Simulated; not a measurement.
**What other settings do to the phonons of LaScSe3 (model cell, started as cubic perovskite with Sc in the octahedra)**

Aim: a phonon run on LaScSe3 (model cell, started as cubic perovskite with Sc in the octahedra) at the usual settings, then tests of other inputs against it.

Main program and level: unnamed code; DFT PBE, scalar-relativistic, plane waves, PAW; PAW set soft_1.

The structure was built from a prototype and need not be the compound's stable phase.

## (1) The starting structure

The structure is cubic, space group Pm-3m (No. 221). Conventional cell: a = 5.117 Å, b = 5.117 Å, c = 5.117 Å, α = 90.00°, β = 90.00°, γ = 90.00°. La has 12 Se at 3.62 Å nearest. Sc has 6 Se at 2.56 Å nearest. Nearest to Se lie 2 Sc at 2.56 Å and 4 La at 3.62 Å. Farther neighbours and most contacts between anions are not listed.

Structure file:

```cif
data_structure
_symmetry_space_group_name_H-M 'Pm-3m'
_symmetry_Int_Tables_number 221
_cell_length_a 5.1172
_cell_length_b 5.1172
_cell_length_c 5.1172
_cell_angle_alpha 90.000
_cell_angle_beta 90.000
_cell_angle_gamma 90.000
_cell_volume 134.00
loop_
_atom_site_label
_atom_site_type_symbol
_atom_site_symmetry_multiplicity
_atom_site_Wyckoff_symbol
_atom_site_fract_x
_atom_site_fract_y
_atom_site_fract_z
_atom_site_occupancy
La1 La 1 a 0.00000 0.00000 0.00000 1
Sc1 Sc 1 b 0.50000 0.50000 0.50000 1
Se1 Se 3 c 0.50000 0.50000 0.00000 1
```

## (2) Modes at Γ

The cell comes from relaxations at this level that are not shown. The zone centre comes first: it holds the modes that light can see, as far as symmetry allows. The response to a homogeneous field gives the Born charges and the dielectric tensor.

Input file input.yaml:

```yaml
crystal:
  lattice:
    - [5.1171789167, 0.0, 0.0]
    - [0.0, 5.1171789167, 0.0]
    - [0.0, 0.0, 5.1171789167]
  atoms:
    - { symbol: La, position: [0.0, 0.0, 0.0] }
    - { symbol: Sc, position: [0.5, 0.5, 0.5] }
    - { symbol: Se, position: [0.5, 0.5, 0.0] }
    - { symbol: Se, position: [0.5, 0.0, 0.5] }
    - { symbol: Se, position: [0.0, 0.5, 0.5] }
kpoints:
  mp_grid: { grid: [8, 8, 8] }
hamiltonian:
  xc: pbe
  pseudopotentials: { kind: paw, paw: { folder: soft_1 } }
scf:
  occupations: { method: fixed }
output:
  eigenvalues: true
phonons:
  method: dfpt
  dielectric: true
  rigid_motions: translations
```

Command:

```bash
dft run input.yaml --threads 4 --pin off --max-ram 16384MiB --backend cpu --events-out ev --progress --plain --runs-dir out
```

Numbers of over 12 decimals in the logs are rounded to 6 here.

Log:

```text
Engine: dft, aarch64-unknown-linux-gnu
Pseudopotentials: kind: paw
Pseudopotential: La, paw, valence charge 11, recommended cutoff 420 eV (normal), soft_1/La.paw
Pseudopotential: Sc, paw, valence charge 11, recommended cutoff 420 eV (normal), soft_1/Sc.paw
Pseudopotential: Se, paw, valence charge 16, recommended cutoff 420 eV (normal), soft_1/Se.paw
Functional definition: PBE
  parameter kappa = 0.804
  parameter beta = 0.066725
  exchange = pbe_x(kappa = kappa, mu = beta*pi^2/3)
  correlation = pbe_c(beta = beta)
Crystal: 5 atoms, lattice volume = 133.996 Å³
Basis set: ecut = 420 eV, 2601 PW (Γ), exchange–correlation on 72×72×72 points (8 copies of the dense FFT grid, shifted against one another)
Bands: 42, of which v1, the nominal top of the filled ones, is band 35 counted from 1 (34 counted from 0)
Symmetry: 48 space group operations
k-points: 170 of 512 (irreducible under 2 space group operations, time reversal used)
Non-local potential: La, projectors of the file, l = 0: 3, l = 1: 2, l = 2: 2, l = 3: 3
Non-local potential: Sc, projectors of the file, l = 0: 3, l = 1: 2, l = 2: 3, l = 3: 1
Non-local potential: Se, projectors of the file, l = 0: 2, l = 1: 2, l = 2: 3, l = 3: 1
PAW form: soft (Blöchl's): semilocal exchange-correlation on the pseudo side does not see the compensation charge
PAW one-centre angular grid: La, 590 points (default); XC on 64 Gauss nodes
PAW one-centre angular grid: Sc, 590 points (default); XC on 64 Gauss nodes
PAW one-centre angular grid: Se, 590 points (default); XC on 64 Gauss nodes
Initial density: superposition of atomic densities (chi_scale 0.1, normalization cell, long waves kept (reshape's long-wave potential 0.00 eV rms))
Initial wavefunctions: pseudopotential atomic-orbital guess
Functional: x = pbe(κ = 0.804, μ = 0.219515), c = pbe(β = 0.066725)
SCF iter   1: F=—  HF=-24803.491443 eV  |F-HF|=—  |Δ(HF+E_count)|=         —  Δρ=1.24e-1  dr2=3.48e1  ethr=3.10e-3  ⟨swp⟩=2.9  Hψ=19308  notcnv=0  defer=433
preconditioner: auto → Resta (q_TF=auto, 2.448 Å⁻¹)  ε∞=20.9  [insulator: Δε(μ)=0.000 eV  Ē_g=3.526 eV  n_scr=26 (ndim 8)  ℏωp=15.7 eV  f_vac=0.000  ε∞_Penn≈20.9]
SCF iter   2: F=—  HF=-24803.000489 eV  |F-HF|=—  |Δ(HF+E_count)|=   4.91e-1  Δρ=5.36e-2  dr2=4.72e0  ethr=3.10e-3  ⟨swp⟩=4.9  Hψ=19493  notcnv=0  defer=579
SCF iter   3: F=—  HF=-24801.861787 eV  |F-HF|=—  |Δ(HF+E_count)|=    1.14e0  Δρ=3.68e-2  dr2=2.35e0  ethr=3.10e-3  ⟨swp⟩=3.1  Hψ=11748  notcnv=0  defer=632
SCF iter   4: F=—  HF=-24801.039468 eV  |F-HF|=—  |Δ(HF+E_count)|=   8.22e-1  Δρ=8.11e-3  dr2=1.05e-1  ethr=3.10e-3  ⟨swp⟩=3.5  Hψ=17338  notcnv=0  defer=142
SCF iter   5: F=—  HF=-24801.017547 eV  |F-HF|=—  |Δ(HF+E_count)|=   2.19e-2  Δρ=4.31e-3  dr2=3.43e-2  ethr=1.50e-4  ⟨swp⟩=3.1  Hψ=14636  notcnv=0  defer=741
SCF iter   6: F=—  HF=-24801.012606 eV  |F-HF|=—  |Δ(HF+E_count)|=   4.94e-3  Δρ=9.47e-4  dr2=3.98e-3  ethr=4.89e-5  ⟨swp⟩=3.7  Hψ=12299  notcnv=0  defer=827
SCF iter   7: F=—  HF=-24801.012201 eV  |F-HF|=—  |Δ(HF+E_count)|=   4.05e-4  Δρ=3.99e-4  dr2=5.92e-4  ethr=5.69e-6  ⟨swp⟩=2.5  Hψ=12671  notcnv=0  defer=839
SCF iter   8: F=—  HF=-24801.012330 eV  |F-HF|=—  |Δ(HF+E_count)|=   1.29e-4  Δρ=4.61e-4  dr2=3.92e-4  ethr=8.46e-7  ⟨swp⟩=2.7  Hψ=13509  notcnv=0  defer=775
SCF iter   9: F=—  HF=-24801.012258 eV  |F-HF|=—  |Δ(HF+E_count)|=   7.16e-5  Δρ=5.27e-5  dr2=6.42e-6  ethr=5.61e-7  ⟨swp⟩=2.6  Hψ=10969  notcnv=0  defer=773
SCF iter  10: F=—  HF=-24801.012262 eV  |F-HF|=—  |Δ(HF+E_count)|=   3.89e-6  Δρ=1.32e-5  dr2=3.91e-7  ethr=9.17e-9  ⟨swp⟩=2.0  Hψ=8760  notcnv=0  defer=542
SCF iter  11: F=—  HF=-24801.012262 eV  |F-HF|=—  |Δ(HF+E_count)|=   2.06e-7  Δρ=8.09e-6  dr2=1.87e-7  ethr=5.59e-10  ⟨swp⟩=2.0  Hψ=10537  notcnv=0  defer=469
SCF iter  12: F=—  HF=-24801.012262 eV  |F-HF|=—  |Δ(HF+E_count)|=   2.74e-8  Δρ=7.81e-7  dr2=8.59e-10  ethr=2.68e-10  ⟨swp⟩=2.1  Hψ=9676  notcnv=0  defer=511
SCF iter  13: F=—  HF=-24801.012262 eV  |F-HF|=—  |Δ(HF+E_count)|=  3.71e-10  Δρ=2.66e-7  dr2=1.10e-10  ethr=1.00e-12  ⟨swp⟩=10.8  Hψ=47275  notcnv=0
SCF iter  14: F=-24801.012262 eV  HF=-24801.012262 eV  |F-HF|=3.64e-12  |Δ(HF+E_count)|=  7.28e-12  Δρ=4.64e-8  dr2=2.89e-12  ethr=1.00e-12  ⟨swp⟩=6.2  Hψ=32898  notcnv=0
SCF 1 converged in 14 iterations: F = -24801.012262 eV  dr2 = 2.89e-12
  greatest PAW one-centre occupation: 1.000 electrons in one spin orbital (limit 2), on the Se atom at site 2 (counted from 0), in its partial waves of l = 2
DFPT response loops at Γ: preconditioner auto → Resta (q_TF=auto, 2.448 Å⁻¹)  ε∞=8.8 (no band partly filled); β = 1.00, the filter's whole step (`scf.mixing.beta` (0.50) is not read by the response loops at its default; to damp them type it under 1.00, their step now; it binds the ground state too); Broyden in place of MSR1
── the response to a field inside a basis, on 8×8×8 k-points: an SCF that follows is theirs, and a resumed run solves both again ──
Bands: 36, of which v1, the nominal top of the filled ones, is band 35 counted from 1 (34 counted from 0)
k-points: 20 of 512
Initial density: handed on by an earlier stage of this run
Initial wavefunctions: pseudopotential atomic-orbital guess (no wavefunctions were taken with the density)
Eigensolver: Dense (20 Hₖ)
SCF iter   1: F=—  HF=-24800.935733 eV  |F-HF|=—  |Δ(HF+E_count)|=         —  Δρ=1.73e-4  dr2=1.69e-5  ethr=1.00e-1
preconditioner: auto → Resta (q_TF=auto, 2.448 Å⁻¹)  ε∞=5.6  [insulator: Δε(μ)=0.898 eV  Ē_g=8.199 eV  n_scr=26 (ndim 8)  ℏωp=17.6 eV  f_vac=0.004  ε∞_Penn≈5.6]
SCF iter   2: F=—  HF=-24800.935747 eV  |F-HF|=—  |Δ(HF+E_count)|=   1.47e-5  Δρ=9.62e-5  dr2=3.67e-6  ethr=2.41e-8
SCF iter   3: F=—  HF=-24800.935754 eV  |F-HF|=—  |Δ(HF+E_count)|=   6.78e-6  Δρ=2.83e-5  dr2=1.40e-6  ethr=5.25e-9
SCF iter   4: F=-24800.935754 eV  HF=-24800.935754 eV  |F-HF|=3.07e-8  |Δ(HF+E_count)|=   1.22e-7  Δρ=6.01e-6  dr2=3.79e-8  ethr=2.01e-9
SCF 1 converged in 4 iterations: F = -24800.935754 eV  dr2 = 3.79e-8
DFPT response loops at Γ: preconditioner auto → Resta (q_TF=auto, 2.448 Å⁻¹)  ε∞=8.2 (no band partly filled); β = 1.00, the filter's whole step (`scf.mixing.beta` (0.50) is not read by the response loops at its default; to damp them type it under 1.00, their step now; it binds the ground state too); Broyden in place of MSR1
SCF converged after 14 iterations
Free energy (F): -24801.012262 eV
Harris-Foulkes:  -24801.012262 eV  (|F-HF|=3.64e-12)
Internal energy: -24801.012262 eV  (E = F + TS)
E sigma→0 (E₀):  -24801.012262 eV
Fermi energy:    8.930924 eV
--- Per-component energies (eV) ---
  E_band       = -1329.429311
  E_kinetic    = 723.055347
  E_local      = -9786.503623  (includes V_loc(G=0)·N_el)
  E_nonlocal   = -832.524465
  E_hartree    = 4950.205357
  E_xc         = -484.474621
  E_vxc        = -522.298563  (∫ρ·V_xc dr)
  E_paw        = -12798.801412  (= ΣΔE_a)
  E_vpaw       = -811.567567  (= ΣTr[D̂ρ^β])
  E_aug_tail   = -0.001086  (compensation charges beyond the density's cutoff)
  E_ewald      = -6571.967760
  E_smearing   = -0.000000  (= −TS)
  E_closure    = 0.000000  (closes the sum)
  Σ components = -24801.012262   (vs F -24801.012262, Δ=0.00e0)
--- Band table (eV; the first three rows and the last of 170) ---
  k-point 0: bands = [... 31 lower, 7.6254, 8.8314, 8.8314, 8.8314, 9.7128, 9.7128, 9.7128, 9.8221, ... 3 higher]
  k-point 1: bands = [... 31 lower, 7.4355, 8.3301, 8.6935, 8.6935, 9.7173, 9.8182, 9.8395, 9.8432, ... 3 higher]
  k-point 2: bands = [... 31 lower, 7.0617, 7.4093, 8.4848, 8.4848, 9.7228, 9.8107, 9.8454, 9.8622, ... 3 higher]
  k-point 169: bands = [... 31 lower, 6.3458, 8.9309, 8.9309, 8.9309, 9.8371, 9.8371, 9.8371, 9.9143, ... 3 higher]
--- Phonons (Γ-DFPT): 4 representative perturbations + reference, on 170 of 512 k-points (Σ response iterations 14) ---
  k mesh reduced under 2 symmetry operations, with k and −k counted as one. Each operation leaves every solved perturbation unchanged. A smaller set is not considered because the run solves the response to a homogeneous field
  ASR residual: 3.769e-5 → 0.000e0 eV/Å²; symmetrization residual: 3.320e-5 eV/Å²
  ASR residual per site (eV/Å²): 2.17e-5 2.31e-5 3.77e-5 3.77e-5 3.77e-5
  Γ frequencies (cm⁻¹): -91.88 -91.88 -91.88 -82.43 -82.43 -82.43 0.00 0.00 0.00 56.47 56.47 56.47 296.86 296.86 296.86
  ε∞ (high-frequency dielectric tensor):
       13.549430     0.000000     0.000000
        0.000000    13.549430     0.000000
        0.000000     0.000000    13.549430
  softest optical mode at Γ: -91.88 cm⁻¹; the repairs (sum rule, projections) moved no ω² at Γ by more than (1.78 cm⁻¹)²
  Born effective charges Z* (e; rows j = field, columns β = displacement):
    site 0:
         5.61168    0.00000    0.00000
        -0.00000    5.61168    0.00000
        -0.00000    0.00000    5.61168
    site 1:
         5.25178    0.00000    0.00000
        -0.00000    5.25178    0.00000
         0.00000    0.00000    5.25178
    site 2:
        -3.16439    0.00000    0.00000
        -0.00000   -3.16439    0.00000
         0.00000    0.00000   -4.53468
    site 3:
        -3.16439    0.00000    0.00000
         0.00000   -4.53468    0.00000
        -0.00000    0.00000   -3.16439
    site 4:
        -4.53468   -0.00000    0.00000
        -0.00000   -3.16439    0.00000
         0.00000    0.00000   -3.16439
  Z* charge neutrality: 3.833e-3 e pre-enforcement
  solved inside a basis spanned on kpoints, on 8×8×8 k-points, its susceptibility summed on 12×12×12: ε∞ is read to err by 6.3e-2, Z* by 4.3e-2 e (field_mesh: kpoints solves on kpoints); Z* is corrected for what the basis lacks
  optical modes at Γ without the LO–TO term, one row a degenerate level:
      ω (cm⁻¹)  modes    IR ((D/Å)²/amu)
        -91.88      3            36.5966
        -82.43      3             0.0000
         56.47      3             8.2831
        296.86      3            48.8485
  optical modes at Γ + LO–TO along q̂ = [1.0000, 0.0000, 0.0000]:
      ω (cm⁻¹)  modes    IR ((D/Å)²/amu)
        -91.88      2            24.3977
        -82.43      3             0.0000
        -33.79      1             1.9159
         56.47      2             5.5221
        100.37      1             7.5089
        296.86      2            32.5657
        332.63      1            21.8179
  optical modes at Γ + LO–TO along q̂ = [0.0000, 1.0000, 0.0000]:
      ω (cm⁻¹)  modes    IR ((D/Å)²/amu)
        -91.88      2            24.3977
        -82.43      3             0.0000
        -33.79      1             1.9159
         56.47      2             5.5221
        100.37      1             7.5089
        296.86      2            32.5657
        332.63      1            21.8179
  optical modes at Γ + LO–TO along q̂ = [0.0000, 0.0000, 1.0000]:
      ω (cm⁻¹)  modes    IR ((D/Å)²/amu)
        -91.88      2            24.3977
        -82.43      3             0.0000
        -33.79      1             1.9159
         56.47      2             5.5221
        100.37      1             7.5089
        296.86      2            32.5657
        332.63      1            21.8179
```

Wall time 4.1 min (4 threads of Arm Neoverse V1, shared host); peak memory 4.1 GiB; 16 min of CPU time.

The column dr2 measures how far the density is from self-consistency, as an energy; F and HF (Harris–Foulkes) agree once it is small.

Numbers from this step:

```
gap on the k-mesh                                       : 0.7819 eV
volume per atom                                         : 26.80 Å³
sum-rule residual before enforcement                    : 3.77e-5 eV/Å²
miss of the charge sum rule                             : 0.003833 e
estimated error of the dielectric tensor                : 0.06342
estimated error of the Born charges                     : 0.04292 e
point group                                             : m-3m
highest optical mode at the zone centre (no LO-TO term) : 296.9 cm⁻¹
lowest optical zone-centre mode                         : -91.88 cm⁻¹
mean high-frequency dielectric constant                 : 13.55
largest Born charge (third of the trace)                : 5.612 e
top of the zone-centre spectrum with the field          : 332.6 cm⁻¹
```

Without the LO-TO term. Patterns of degenerate modes are one choice out of their space. The modes at Γ (shares of kinetic energy by element, %) (negative means imaginary):

```
mode  frequency (cm⁻¹)  symmetry  La %  Sc %  Se %
   1             -91.9       T1u    60     0    40
   2             -91.9       T1u    60     0    40
   3             -91.9       T1u    60     0    40
   4             -82.4       T2u     0     0   100
   5             -82.4       T2u     0     0   100
   6             -82.4       T2u     0     0   100
   7               0.0  acoustic    33    11    56
   8               0.0  acoustic    33    11    56
   9               0.0  acoustic    33    11    56
  10              56.5       T1u     7    43    50
  11              56.5       T1u     7    43    50
  12              56.5       T1u     7    43    50
  13             296.9       T1u     0    47    53
  14             296.9       T1u     0    47    53
  15             296.9       T1u     0    47    53
```

Displacements in mode 3 (-91.9 cm⁻¹), the largest set to 1:
```
La1  0.00 -0.29  1.00
Sc2  0.00  0.01 -0.05
Se3  0.00  0.22 -0.21
Se4  0.00  0.06 -0.76
Se5  0.00  0.22 -0.76
```

Displacements in mode 15 (296.9 cm⁻¹), the largest set to 1:
```
La1  0.00 -0.01 -0.01
Sc2  0.00 -0.58 -1.00
Se3  0.00 -0.06  0.79
Se4  0.00  0.46 -0.10
Se5  0.00 -0.06 -0.10
```

Before it was imposed, the acoustic sum rule was missed by 3.8e-5 eV/Å² and the charge sum rule by 0.0038 e. Small misses are needed for a sound result but don't prove that mesh and cutoff are converged. The lowest optical mode is imaginary, 91.9i cm⁻¹, so the energy falls along it.

(Part 1 of 2 ends here.)

[Logs are printed without paths, hosts, clocks, repeated set-up lines and the standing remarks that a program may print on its own settings, such as how far it seeks lower states.]

[Hosts, paths, dates, database ids (printed as entryN), source tags and the programs' standing remarks are cut or masked in the printed files.]
